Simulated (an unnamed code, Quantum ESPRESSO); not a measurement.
# Evanescent states of CaF2, fluorite type, lattice constant set to 5.39 Å, part 3 of 4

Wanted: the complex band structure of CaF2, fluorite type, lattice constant set to 5.39 Å, as for a tunnel barrier.

Quantum ESPRESSO 7.5; plane-wave DFT, LDA, GBRV ultrasoft pseudopotentials; cross-check by the unnamed code with PAW datasets.

So far. Step 2 (Self-consistent run): The run needed 10 iterations to bring the estimated error under 1e-09 Ry.

## 3. Complex bands with pwcond.x (continued)

Level of this step: complex band structure by pwcond; plane-wave DFT, LDA, GBRV ultrasoft pseudopotentials (Quantum ESPRESSO).

K across = (1/4, 0) in the cell's reciprocal vectors; values within 0.0025 1/Å of each other count once, columns are sorted by size at each energy, a dash where no further value was kept. Table of Im kz of the slowest decaying states by energy, zero at the highest filled level of the SCF mesh:

```
energy (eV)  decay 1 (Å⁻¹)  decay 2 (Å⁻¹)  decay 3 (Å⁻¹)
      -1.96          0.591          0.599           1.04
      -1.68          0.674          0.686          0.878
      -1.12          0.339          0.562          0.631
      -0.84          0.202          0.265           0.53
      -0.56           1.01           1.41           1.88
       0.00           0.15          0.218          0.638
       0.28           0.28          0.308          0.729
       0.56          0.357          0.368          0.795
       1.12          0.451          0.457          0.889
       1.40          0.482          0.494          0.924
       1.68          0.507          0.524          0.954
       2.24          0.546           0.57           1.00
       2.52          0.561          0.588           1.02
       2.80          0.573          0.603           1.04
       3.36           0.59          0.626           1.06
       3.64          0.595          0.634           1.08
       4.20          0.599          0.645           1.07
       4.48          0.598          0.648           1.04
       4.76          0.595          0.649           1.01
       5.32          0.581          0.645          0.949
       5.60          0.569           0.64          0.918
       5.88          0.554          0.632          0.887
       6.44           0.51          0.607          0.825
       6.72          0.479          0.587          0.794
       7.00           0.44           0.56          0.763
       7.56          0.327          0.464          0.676
       7.84          0.235          0.378          0.637
       8.12          0.228          0.599          0.643
       8.68          0.518          0.562          0.667
       8.96          0.105          0.468          0.481
```

## 4. Complex bands with pwcond.x, with nz1 = 11

A sensitivity test on the input.

cbs.w.in reads:

```
&inputcond
  outdir = './out'
  prefixl = 'scf'
  band_file = 'cbs.w'
  ikind = 0
  ewind = 4.0
  epsproj = 1e-05
  nz1 = 11
  energy0 = 8.96
  denergy = -0.28
/
4
  0.00000000 0.00000000 1.00000000
  0.50000000 0.00000000 1.00000000
  0.50000000 0.50000000 1.00000000
  0.25000000 0.00000000 1.00000000
40
```

Run with:

```sh
$ OMP_NUM_THREADS=1 mpirun -n 2 pwcond.x -in cbs.w.in > cbs.w.out
```

Log:

```text
[banner, memory and clock lines left out]
Program PWCOND v.7.5 starts
[citation notice left out]

[...]
./out/scf.save/

     IMPORTANT: XC functional enforced from input :
     Exchange-correlation= PZ
                           (   1   1   0   0   0   0   0)
     Any further DFT definition will be discarded
     Please, verify this is what you really want

     Check: negative core charge=   -0.000001
     Reading collected, re-writing distributed wavefunctions

===== INPUT FILE containing the left lead =====

     GEOMETRY:

     lattice parameter (alat)  =       7.2023  a.u.
     the volume                =     528.3636 (a.u.)^3
     the cross section         =      51.8735 (a.u.)^2
     l of the unit cell        =       1.4142 (alat)
     number of atoms/cell      =            6
     number of atomic types    =            2

     crystal axes: (cart. coord. in units of alat)
               a(1) = (  1.0000  0.0000  0.0000 )
               a(2) = (  0.0000  1.0000  0.0000 )
               a(3) = (  0.0000  0.0000  1.4142 )

   Cartesian axes

     site n.     atom                  positions (alat units)
          1        Ca     tau(  1)=(  0.0000  0.0000  1.4142  )
          2        F      tau(  2)=(  0.5000  0.0000  0.3536  )
          3        F      tau(  3)=(  0.0000  0.5000  0.3536  )
          4        Ca     tau(  4)=(  0.5000  0.5000  0.7071  )
          5        F      tau(  5)=(  0.5000  0.0000  1.0607  )
          6        F      tau(  6)=(  0.0000  0.5000  1.0607  )

     nr1s                      =           30
     nr2s                      =           30
     nr3s                      =           45
     nr1sx                     =           30
     nr2sx                     =           30
     nr3sx                     =           45
     nr1                       =           36
     nr2                       =           36
     nr3                       =           45
     nr1x                      =           36
     nr2x                      =           36
     nr3x                      =           45

 _______________________________
  Radii of nonlocal spheres:

     type       ibeta     ang. mom.          radius (alat units)
       Ca         1         0                    0.2794
       Ca         2         0                    0.2794
       Ca         3         1                    0.2794
       Ca         4         1                    0.2794
       Ca         5         2                    0.2794
       Ca         6         2                    0.2794
       F          1         0                    0.1960
       F          2         0                    0.1960
       F          3         1                    0.1960
       F          4         1                    0.1960
----- General information -----

----- Complex band structure calculation -----

     nrx                       =           30
     nry                       =           30
     nz1                       =           11

     energy0               =         9.0E+00
     denergy               =        -2.8E-01
     nenergy               =         40
     ecut2d                =         4.0E+01
     ewind                 =         4.0E+00
     epsproj               =         1.0E-05

     number of k_|| points=    4
                       cryst. coord.
        k(    1) = (   0.0000000   0.0000000), wk =   0.2500000
        k(    2) = (   0.5000000   0.0000000), wk =   0.2500000
        k(    3) = (   0.5000000   0.5000000), wk =   0.2500000
        k(    4) = (   0.2500000   0.0000000), wk =   0.2500000
----- Information about left lead -----

     nocros                   =           18
     noins                    =           50
     norb                     =           86
     norbf                    =           86
     nrz                      =           45

      iorb      type   ibeta   ang. mom.   m       position (alat)
        1        1       1        0        1   taunew(   1)=(  0.0000  0.0000  0.0000)
        2        1       2        0        1   taunew(   2)=(  0.0000  0.0000  0.0000)
[...]
86        1       6        2        5   taunew(  86)=(  0.0000  0.0000  1.4142)
 ngper, shell number =          169          26
 ngper, n2d =          169         118
---  E-Ef =    8.9600000  k =    0.0000000   0.0000000
---  ie =          1  ik =          1
 Nchannels of the left tip =            0
 Right moving states:
   k1(2pi/a)   k2(2pi/a)   E-Ef (eV)
 Left moving states:
   k1(2pi/a)   k2(2pi/a)   E-Ef (eV)

---  E-Ef =    8.6800000  k =    0.0000000   0.0000000
---  ie =          2  ik =          1
 Nchannels of the left tip =            0
 Right moving states:
   k1(2pi/a)   k2(2pi/a)   E-Ef (eV)
 Left moving states:
   k1(2pi/a)   k2(2pi/a)   E-Ef (eV)
[... further energies and points left out ...]
---  E-Ef =   -1.6800000  k =    0.2500000   0.0000000
---  ie =         39  ik =          4
 Nchannels of the left tip =            3
 Right moving states:
   k1(2pi/a)   k2(2pi/a)   E-Ef (eV)
  -0.2038118   0.0000000  -1.6800000
   0.3322606  -0.0000000  -1.6800000
   0.4615051   0.0000000  -1.6800000
 Left moving states:
   k1(2pi/a)   k2(2pi/a)   E-Ef (eV)
   0.2038118   0.0000000  -1.6800000
  -0.3322606  -0.0000000  -1.6800000
  -0.4615051  -0.0000000  -1.6800000

---  E-Ef =   -1.9600000  k =    0.2500000   0.0000000
---  ie =         40  ik =          4
 Nchannels of the left tip =            3
 Right moving states:
   k1(2pi/a)   k2(2pi/a)   E-Ef (eV)
   0.3243890  -0.0000000  -1.9600000
   0.4112350  -0.0000000  -1.9600000
   0.4382609   0.0000000  -1.9600000
 Left moving states:
   k1(2pi/a)   k2(2pi/a)   E-Ef (eV)
  -0.3243890  -0.0000000  -1.9600000
  -0.4112350   0.0000000  -1.9600000
  -0.4382609   0.0000000  -1.9600000

[...]
```

Beside the run it was changed from:

```csv
quantity,this run,unchanged run,difference
peak of the smallest κ at the zone centre (Å⁻¹),0.507,0.507,0
"peak of the smallest κ at (1/2, 0) (Å⁻¹)",0.702,0.702,0
"peak of the smallest κ at (1/2, 1/2) (Å⁻¹)",0.859,0.859,0
```

The physical values in this table stay within 0.05 %.

[end of part 3 of 4]

[Logs are printed without paths, hosts, clocks, repeated set-up lines and the standing remarks that a program may print on its own settings, such as how far it seeks lower states.]

[Hosts, paths, dates, database ids (printed as entryN), source tags and the programs' standing remarks are cut or masked in the printed files.]

[Maps of the electrostatic potential energy from the unnamed code leave out the sawtooth potential of an applied field or a dipole correction, so their vacuum need not be flat; planar profiles and work functions include it.]
